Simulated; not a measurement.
# A CdF2/Li2S heterostructure: alignment and tunnelling, part 4 of 5

Is the second crystal in CdF2/Li2S a barrier for electrons, for holes, or both? The lead is CdF2 fluorite(111) and the layer set into it Li2S fluorite(111), on a common net of side 3.96 Å (+2.0 % and -1.9 % against typed lattice constants near PBE's). Layer spacings come from each crystal relaxed along the normal on that net, and the joins take bond lengths estimated from both crystals. The first steps treat the bulk crystals alone. r2SCAN has lattice constants of its own, so the true strain differs.

r2SCAN DFT, plane waves, PAW files (the session's first sound run).

So far, slowest decay in the lead, at its filling level (Å⁻¹): step 6 (transmission through the layer, stack CdF2 18 / Li2S 6 …) 0.123.

## (9) The series together

Times are for 4 threads of Intel Xeon 6975P-C (Granite Rapids), shared host. The runs compared:

```tsv
no.	barrier thickness (Å)	potential step in the lower lead (meV)	time	memory (GiB)
1	6.57	62.3	23 s	2.5
2	13.19	68.3	32 s	3.4
3	16.49	69.7	39 s	3.7
```

The runs together. Table of transmission, mean over the listed wavevectors by energy, zero at the highest filled level on the SCF mesh:

```tsv
energy (eV)	6.57	13.19	16.49
-1.50	0	0	0
-1.23	0	0	0
-0.96	0	0	0
-0.78	0	0	0
-0.51	0	0	0
-0.24	0	0	0
0.03	0	0	0
0.21	0.240	0	0
0.48	0.298	0.0905	0.0220
0.75	0.385	0.267	0.0756
1.02	0.495	0.0507	0.00919
1.20	0.316	0.0127	0.00208
1.47	0.0913	0.00244	3.7e-4
1.74	0.0305	7.0e-4	9.9e-5
2.01	0.0128	2.7e-4	3.6e-5
2.19	0.00782	1.6e-4	2.1e-5
2.46	0.00417	8.0e-5	1.0e-5
2.73	0.00246	4.7e-5	6.2e-6
3.00	0.00157	3.1e-5	4.2e-6
3.18	0.00121	2.5e-5	3.5e-6
3.45	8.7e-4	1.9e-5	2.9e-6
3.72	6.5e-4	1.7e-5	2.8e-6
3.99	5.9e-4	1.6e-5	3.0e-6
4.17	5.7e-4	1.7e-5	3.4e-6
4.44	4.5e-4	1.7e-5	4.6e-6
4.71	1.7e-4	8.4e-6	4.1e-6
4.98	7.3e-5	4.3e-7	3.2e-6
5.16	6.4e-6	2.8e-6	4.6e-6
5.43	0	0	0
5.70	0	0	0
```

## (10) Aligning the bands

This step: Band offsets by the line-up of averaged potentials, r2SCAN DFT, plane waves, PAW files.

The middles of both crystals in the thickest stack are taken as bulk-like. The averaged potential there ties each bulk run's band edges to one scale.

File align.yaml:

```yaml
offset:
  left: { bulk: { run: CdF2.run }, window: [5.209, 11.139], period: 2.9647 }
  right: { bulk: { run: Li2S.run }, window: [22.502, 27.999], period: 3.3071 }
  interface: { run: b15.run, axis: 3 }
```

Launch:

```sh
$ dft align-bands align.yaml -- --threads 4 --pin off
```

Numbers of over 12 decimals in the logs are rounded to 6 here.

Output:

```text
valence offset +3.401 eV, conduction offset +3.526 eV (right less left)
  left: levels by r2scan on the potential of r2scan; from 5.21 to 11.14 Å its average varies by 0.0082 eV and climbs by -0.0007; the bulk's density to 0.00 %
  right: levels by r2scan on the potential of r2scan; from 22.50 to 28.00 Å its average varies by 0.0252 eV and climbs by -0.0014; the bulk's density to 0.00 %
  line-up +1.8142 eV
```

Elapsed: 0.07 s, on 4 threads of Intel Xeon 6975P-C (Granite Rapids), shared host.

Numbers from this step:

| Quantity | Value |
| --- | --- |
| valence-band offset | 3.401 eV |
| conduction-band offset | 3.526 eV |
| line-up of the mean potentials | 1.814 eV |
| climb of the potential across the left window | -7.42e-4 eV |
| climb of the potential across the right window | -0.001370 eV |

The valence offset is +3.40 eV. Inside the windows the averaged potential varies by 0.025 eV at most, within the program's limit of 0.03 eV. By hand: the valence edge lies -0.980 eV from the mean potential in the first crystal and +0.607 eV in the second, and the means differ by +1.814 eV across the join, so the offset is (+0.607) − (-0.980) + (+1.814) = +3.401 eV.

## (11) The alignment as a diagram

This step: Band alignment, r2SCAN DFT, plane waves, PAW files.

No new run: the edges on one scale.

The band alignment (eV, zero at the valence edge of the left side):

```tsv
	conduction bottom	valence top
CdF2 (r2SCAN)	3.70	0.00
Li2S (r2SCAN)	7.22	3.40
```

## (12) Relaxation

This step: r2SCAN DFT, plane waves, PAW files.

The stack is relaxed at a fixed cell, since the spacings at the joins were only estimated. The total length stays as laid. The atoms in the middle of the lead are held.

File input.yaml:

```yaml
crystal:
  lattice:
    - [3.96, 0.0, 0.0]
    - [-1.98, 3.429460599, 0.0]
    - [-1.98, 1.143153533, 34.3240515935]
  atoms:
    - { symbol: F, position: [0.0, 0.0, 0.0] }
    - { symbol: Cd, position: [0.3402091645, 0.6597908355, 0.0206274935] }
    - { symbol: F, position: [0.680418329, 0.319581671, 0.0412549869] }
    - { symbol: F, position: [0.3621243957, 0.6378756043, 0.0863731872] }
    - { symbol: Cd, position: [0.7023335602, 0.2976664398, 0.1070006806] }
    - { symbol: F, position: [0.0425427247, -0.0425427247, 0.1276281741] }
    - { symbol: F, position: [0.7242487915, 0.2757512085, 0.1727463744] }
    - { symbol: Cd, position: [0.0644579559, -0.0644579559, 0.1933738678] }
    - { symbol: F, position: [0.4046671204, 0.5953328796, 0.2140013613] }
    - { symbol: F, position: [0.0863731872, -0.0863731872, 0.2591195615] }
    - { symbol: Cd, position: [0.4265823517, 0.5734176483, 0.279747055] }
    - { symbol: F, position: [0.7667915162, 0.2332084838, 0.3003745485] }
    - { symbol: F, position: [0.4484975829, 0.5515024171, 0.3454927487] }
    - { symbol: Cd, position: [0.7887067474, 0.2112932526, 0.3661202422] }
    - { symbol: F, position: [0.1289159119, -0.1289159119, 0.3867477356] }
    - { symbol: F, position: [0.8106219786, 0.1893780214, 0.4318659359] }
    - { symbol: Cd, position: [0.1508311431, -0.1508311431, 0.4524934294] }
    - { symbol: F, position: [0.4910403076, 0.5089596924, 0.4731209228] }
    - { symbol: Li, position: [0.1731588308, -0.1731588308, 0.5194764924] }
    - { symbol: S, position: [0.5146183327, 0.4853816673, 0.5438549981] }
    - { symbol: Li, position: [0.8560778346, 0.1439221654, 0.5682335038] }
    - { symbol: Li, position: [0.5386088142, 0.4613911858, 0.6158264427] }
    - { symbol: S, position: [0.8800683161, 0.1199316839, 0.6402049484] }
    - { symbol: Li, position: [0.221527818, -0.221527818, 0.6645834541] }
    - { symbol: Li, position: [0.9040587976, 0.0959412024, 0.7121763929] }
    - { symbol: S, position: [0.2455182995, -0.2455182995, 0.7365548986] }
    - { symbol: Li, position: [0.5869778015, 0.4130221985, 0.7609334044] }
    - { symbol: Li, position: [0.2695087811, -0.2695087811, 0.8085263432] }
    - { symbol: S, position: [0.610968283, 0.389031717, 0.8329048489] }
    - { symbol: Li, position: [0.9524277849, 0.0475722151, 0.8572833546] }
    - { symbol: Li, position: [0.6349587645, 0.3650412355, 0.9048762935] }
    - { symbol: S, position: [0.9764182664, 0.0235817336, 0.9292547992] }
    - { symbol: Li, position: [0.3178777683, -0.3178777683, 0.9536333049] }
kpoints:
  mp_grid: { grid: [8, 8, 1] }
scf:
  occupations: { method: fixed }
  max_iter: 120
hamiltonian:
  xc: r2scan
relax:
  f_tol: 0.03
  max_steps: 40
  constraints: [{ sites: [3, 4, 5, 6, 7, 8, 9, 10, 11, 12, 13, 14] }]
output:
  forces: true
```

Launch:

```sh
$ dft run input.yaml --threads 4 --pin off --max-ram 10240MiB --backend cpu --events-out ev --progress --plain --runs-dir out
```

Output:

```text
[...]
Crystal: 33 atoms, lattice volume = 466.143 Å³
Basis set: ecut = 500 eV, 11849 PW (Γ), exchange–correlation on 120×120×1024 points (64 copies of the dense FFT grid, shifted against one another)
Bands: 165, of which v1, the nominal top of the filled ones, is band 132 counted from 1 (131 counted from 0)
Symmetry: 4 space group operations
k-points: 21 of 64
[...]
SCF iter   1: F=—  HF=-65934.272115 eV  |F-HF|=—  |Δ(HF+E_count)|=         —  Δρ=7.90e-3  dr2=1.13e0  dr2_τ=4.70e-1  ethr=1.77e-3  ⟨swp⟩=4.6  Hψ=9934  notcnv=0  defer=651
[...]
SCF iter   7: F=-65934.559962 eV  HF=-65934.559960 eV  |F-HF|=1.40e-6  |Δ(HF+E_count)|=   6.45e-6  Δρ=4.54e-5  dr2=8.66e-6  dr2_τ=6.26e-7  ethr=8.52e-9  ⟨swp⟩=2.1  Hψ=11106  notcnv=0
SCF 1 converged in 7 iterations: F = -65934.559962 eV  dr2 = 8.66e-6
[...]
relax step   1: F+E_penalty+E_count = -65934.55996183 eV  Δ(F+E_penalty+E_count) = +0.000e0 eV  max|allowed force component| = 2.059e0 eV/Å  Δτ_max = 0.0000 Å  (7 SCF iters, dr2 threshold 2.25e-5 eV, accepted)
[...]
SCF iter   7: F=-65935.903756 eV  HF=-65935.903758 eV  |F-HF|=2.35e-6  |Δ(HF+E_count)|=   9.02e-7  Δρ=4.37e-5  dr2=9.37e-6  dr2_τ=5.46e-7  ethr=3.69e-8  ⟨swp⟩=3.7  Hψ=9115  notcnv=0
SCF 2 converged in 7 iterations: F = -65935.903756 eV  dr2 = 9.37e-6
[...]
relax step   2: F+E_penalty+E_count = -65935.90375554 eV  Δ(F+E_penalty+E_count) = -1.344e0 eV  max|allowed force component| = 1.141e0 eV/Å  Δτ_max = 0.1957 Å  (7 SCF iters, dr2 threshold 1.00e-4 eV, accepted)
[...]
SCF iter   6: F=-65936.368437 eV  HF=-65936.368438 eV  |F-HF|=1.68e-6  |Δ(HF+E_count)|=   4.37e-5  Δρ=8.76e-5  dr2=3.21e-5  dr2_τ=2.36e-6  ethr=3.08e-8  ⟨swp⟩=2.0  Hψ=11468  notcnv=0
SCF 3 converged in 6 iterations: F = -65936.368437 eV  dr2 = 3.21e-5
relax step   3: F+E_penalty+E_count = -65936.36843657 eV  Δ(F+E_penalty+E_count) = -4.647e-1 eV  max|allowed force component| = 4.584e-1 eV/Å  Δτ_max = 0.1948 Å  (6 SCF iters, dr2 threshold 8.14e-5 eV, accepted)
[...]
relax step   4: F+E_penalty+E_count = -65936.54860393 eV  Δ(F+E_penalty+E_count) = -1.802e-1 eV  max|allowed force component| = 1.069e-1 eV/Å  Δτ_max = 0.1943 Å  (6 SCF iters, dr2 threshold 3.39e-5 eV, accepted)
[...]
relax step   5: F+E_penalty+E_count = -65936.58828760 eV  Δ(F+E_penalty+E_count) = -3.968e-2 eV  max|allowed force component| = 1.631e-1 eV/Å  Δτ_max = 0.1189 Å  (9 SCF iters, accepted)
[...]
relax step   6: F+E_penalty+E_count = -65936.59180396 eV  Δ(F+E_penalty+E_count) = -3.516e-3 eV  max|allowed force component| = 3.269e-2 eV/Å  Δτ_max = 0.0146 Å  (6 SCF iters, dr2 threshold 1.66e-6 eV, accepted)
SCF iter   1: F=—  HF=-65936.591905 eV  |F-HF|=—  |Δ(HF+E_count)|=         —  Δρ=2.77e-4  dr2=3.91e-4  dr2_τ=1.51e-3  ethr=7.52e-7  ⟨swp⟩=2.8  Hψ=5647  notcnv=0  defer=649
[...]
SCF iter   6: F=-65936.591889 eV  HF=-65936.591889 eV  |F-HF|=2.53e-9  |Δ(HF+E_count)|=   1.04e-8  Δρ=1.63e-6  dr2=1.12e-8  dr2_τ=5.82e-10  ethr=3.79e-11  ⟨swp⟩=4.0  Hψ=9439  notcnv=0
SCF 7 converged in 6 iterations: F = -65936.591889 eV  dr2 = 1.12e-8
relax step   7: F+E_penalty+E_count = -65936.59188940 eV  Δ(F+E_penalty+E_count) = -8.545e-5 eV  max|allowed force component| = 9.984e-4 eV/Å  Δτ_max = 0.0022 Å  (6 SCF iters, accepted)
[...]
SCF iter   2: F=-65936.591889 eV  HF=-65936.591889 eV  |F-HF|=2.33e-10  |Δ(HF+E_count)|=  2.33e-10  Δρ=8.79e-7  dr2=4.14e-9  dr2_τ=2.16e-10  ethr=4.21e-12  ⟨swp⟩=3.0  Hψ=8546  notcnv=0
SCF 8 converged in 2 iterations: F = -65936.591889 eV  dr2 = 4.14e-9
SCF converged after 2 iterations
Free energy (F): -65936.591889 eV
[...]
Internal energy: -65936.591889 eV  (E = F + TS)
E sigma→0 (E₀):  -65936.591889 eV
Fermi energy:    5.178584 eV
[...]
--- Forces (eV/Å), atoms counted from 1 ---
  atom   1  F      0.00000382    -0.00000221     0.00046241
  atom   2  Cd     0.00000501    -0.00000289     0.00070505
  atom   3  F      0.00000035    -0.00000020     0.00037935
  atom   4  F      0.00000269    -0.00000156     0.40744498
  atom   5  Cd     0.00000041    -0.00000024     0.18632829
  atom   6  F     -0.00000037     0.00000021     0.00680201
  atom   7  F      0.00000030    -0.00000017    -0.00610085
  atom   8  Cd     0.00000013    -0.00000008    -0.00101515
  atom   9  F      0.00000056    -0.00000032     0.00049806
  atom  10  F     -0.00000056     0.00000032    -0.00049806
  atom  11  Cd    -0.00000013     0.00000008     0.00101515
  atom  12  F     -0.00000030     0.00000017     0.00610085
  atom  13  F      0.00000037    -0.00000021    -0.00680201
  atom  14  Cd    -0.00000041     0.00000024    -0.18632829
  atom  15  F     -0.00000269     0.00000156    -0.40744498
  atom  16  F     -0.00000035     0.00000020    -0.00037935
  atom  17  Cd    -0.00000501     0.00000289    -0.00070505
  atom  18  F     -0.00000382     0.00000221    -0.00046241
  atom  19  Li     0.00000388    -0.00000224     0.00100403
  atom  20  S      0.00000359    -0.00000207    -0.00048770
  atom  21  Li     0.00000072    -0.00000042    -0.00047120
  atom  22  Li     0.00000053    -0.00000031    -0.00042226
  atom  23  S      0.00000001    -0.00000001     0.00066986
  atom  24  Li     0.00000034    -0.00000019    -0.00046923
  atom  25  Li    -0.00000018     0.00000010    -0.00022092
  atom  26  S      0.00000000     0.00000000     0.00000000
  atom  27  Li     0.00000018    -0.00000010     0.00022092
  atom  28  Li    -0.00000034     0.00000019     0.00046923
  atom  29  S     -0.00000001     0.00000001    -0.00066986
  atom  30  Li    -0.00000053     0.00000031     0.00042226
  atom  31  Li    -0.00000072     0.00000042     0.00047120
  atom  32  S     -0.00000359     0.00000207     0.00048770
  atom  33  Li    -0.00000388     0.00000224    -0.00100403
  max |Σ_I F_I| component: 1.43e-17 eV/Å
--- Relaxed structure (7 steps of the walk, 7 accepted, 0 SCFs on fresh bases) ---
  F+E_penalty+E_count = -65936.59188940 eV   max|allowed force component| = 9.984e-4 eV/Å
  atoms:
    - { symbol: F, position: [0.00204348, -0.00204348, 0.00612877] }
    - { symbol: Cd, position: [0.340945, 0.659055, 0.022834] }
    - { symbol: F, position: [0.680786, 0.319214, 0.042356] }
    - { symbol: F, position: [0.362124, 0.637876, 0.086371] }
    - { symbol: Cd, position: [0.702333, 0.297667, 0.106998] }
    - { symbol: F, position: [0.042542, -0.042542, 0.127626] }
    - { symbol: F, position: [0.724248, 0.275752, 0.172744] }
    - { symbol: Cd, position: [0.064457, -0.064457, 0.193371] }
    - { symbol: F, position: [0.404666, 0.595334, 0.213999] }
    - { symbol: F, position: [0.086372, -0.086372, 0.259117] }
    - { symbol: Cd, position: [0.426582, 0.573418, 0.279745] }
    - { symbol: F, position: [0.766791, 0.233209, 0.300372] }
    - { symbol: F, position: [0.448497, 0.551503, 0.345490] }
    - { symbol: Cd, position: [0.788706, 0.211294, 0.366118] }
    - { symbol: F, position: [0.128915, -0.128915, 0.386745] }
    - { symbol: F, position: [0.810253, 0.189747, 0.430759] }
    - { symbol: Cd, position: [0.150094, -0.150094, 0.450282] }
    - { symbol: F, position: [0.488995, 0.511005, 0.466987] }
    - { symbol: Li, position: [0.179824, -0.179824, 0.539462] }
    - { symbol: S, position: [0.518456, 0.481544, 0.555360] }
    - { symbol: Li, position: [0.859376, 0.140624, 0.578119] }
    - { symbol: Li, position: [0.541427, 0.458573, 0.624274] }
    - { symbol: S, position: [0.882119, 0.117881, 0.646351] }
    - { symbol: Li, position: [0.222698, -0.222698, 0.668088] }
    - { symbol: Li, position: [0.904935, 0.095065, 0.714803] }
    - { symbol: S, position: [0.245519, -0.245519, 0.736558] }
    - { symbol: Li, position: [0.586104, 0.413896, 0.758313] }
    - { symbol: Li, position: [0.268341, -0.268341, 0.805027] }
    - { symbol: S, position: [0.608920, 0.391080, 0.826765] }
    - { symbol: Li, position: [0.949612, 0.050388, 0.848842] }
    - { symbol: Li, position: [0.631662, 0.368338, 0.894997] }
    - { symbol: S, position: [0.972582, 0.027418, 0.917756] }
    - { symbol: Li, position: [0.311214, -0.311214, 0.933654] }
```

Elapsed: 2.3 min, on 4 threads; peak memory 3.6 GiB.

The steps of the relaxation:

```tsv
step	energy less that of the first step (eV)	largest force component (eV/Å)
1	0.0000	2.0588
2	-1.3438	1.1414
3	-1.8085	0.4584
4	-1.9886	0.1069
5	-2.0283	0.1631
6	-2.0318	0.0327
7	-2.0319	0.0010
```

The atoms that moved most (Å):

```tsv
atom	dx	dy	dz	length
Li19	0.000	0.000	0.686	0.686
Li33	0.000	0.000	-0.686	0.686
S20	0.000	0.000	0.395	0.395
S32	0.000	0.000	-0.395	0.395
Li21	0.000	0.000	0.339	0.339
Li31	0.000	0.000	-0.339	0.339
Li22	0.000	0.000	0.290	0.290
Li30	0.000	0.000	-0.290	0.290
```

Final coordinates:

```cif
data_structure
_symmetry_space_group_name_H-M 'P 1'
_symmetry_Int_Tables_number 1
_cell_length_a 3.9600
_cell_length_b 3.9600
_cell_length_c 34.4001
_cell_angle_alpha 86.700
_cell_angle_beta 93.300
_cell_angle_gamma 120.000
_cell_volume 466.14
loop_
_atom_site_label
_atom_site_type_symbol
_atom_site_fract_x
_atom_site_fract_y
_atom_site_fract_z
_atom_site_occupancy
F1 F 0.00204 0.99796 0.00613 1
Cd2 Cd 0.34095 0.65905 0.02283 1
F3 F 0.68079 0.31921 0.04236 1
F4 F 0.36212 0.63788 0.08637 1
Cd5 Cd 0.70233 0.29767 0.10700 1
F6 F 0.04254 0.95746 0.12763 1
F7 F 0.72425 0.27575 0.17274 1
Cd8 Cd 0.06446 0.93554 0.19337 1
F9 F 0.40467 0.59533 0.21400 1
F10 F 0.08637 0.91363 0.25912 1
Cd11 Cd 0.42658 0.57342 0.27974 1
F12 F 0.76679 0.23321 0.30037 1
F13 F 0.44850 0.55150 0.34549 1
Cd14 Cd 0.78871 0.21129 0.36612 1
F15 F 0.12892 0.87108 0.38675 1
F16 F 0.81025 0.18975 0.43076 1
Cd17 Cd 0.15009 0.84991 0.45028 1
F18 F 0.48900 0.51100 0.46699 1
Li19 Li 0.17982 0.82018 0.53946 1
S20 S 0.51846 0.48154 0.55536 1
Li21 Li 0.85938 0.14062 0.57812 1
Li22 Li 0.54143 0.45857 0.62427 1
S23 S 0.88212 0.11788 0.64635 1
Li24 Li 0.22270 0.77730 0.66809 1
Li25 Li 0.90493 0.09507 0.71480 1
S26 S 0.24552 0.75448 0.73656 1
Li27 Li 0.58610 0.41390 0.75831 1
Li28 Li 0.26834 0.73166 0.80503 1
S29 S 0.60892 0.39108 0.82676 1
Li30 Li 0.94961 0.05039 0.84884 1
Li31 Li 0.63166 0.36834 0.89500 1
S32 S 0.97258 0.02742 0.91776 1
Li33 Li 0.31121 0.68879 0.93365 1
```

Numbers from this step:

| Item | Value |
| --- | --- |
| free energy | -65936.5919 eV |
| Fermi energy | 5.179 eV |

The largest force component on a free atom ends at 1.0e-3 eV/Å.

(Part 4 of 5 ends here.)

[Logs are printed without paths, hosts, clocks, repeated set-up lines and the standing remarks that a program may print on its own settings, such as how far it seeks lower states.]

[Hosts, paths, dates, database ids (printed as entryN), source tags and the programs' standing remarks are cut or masked in the printed files.]
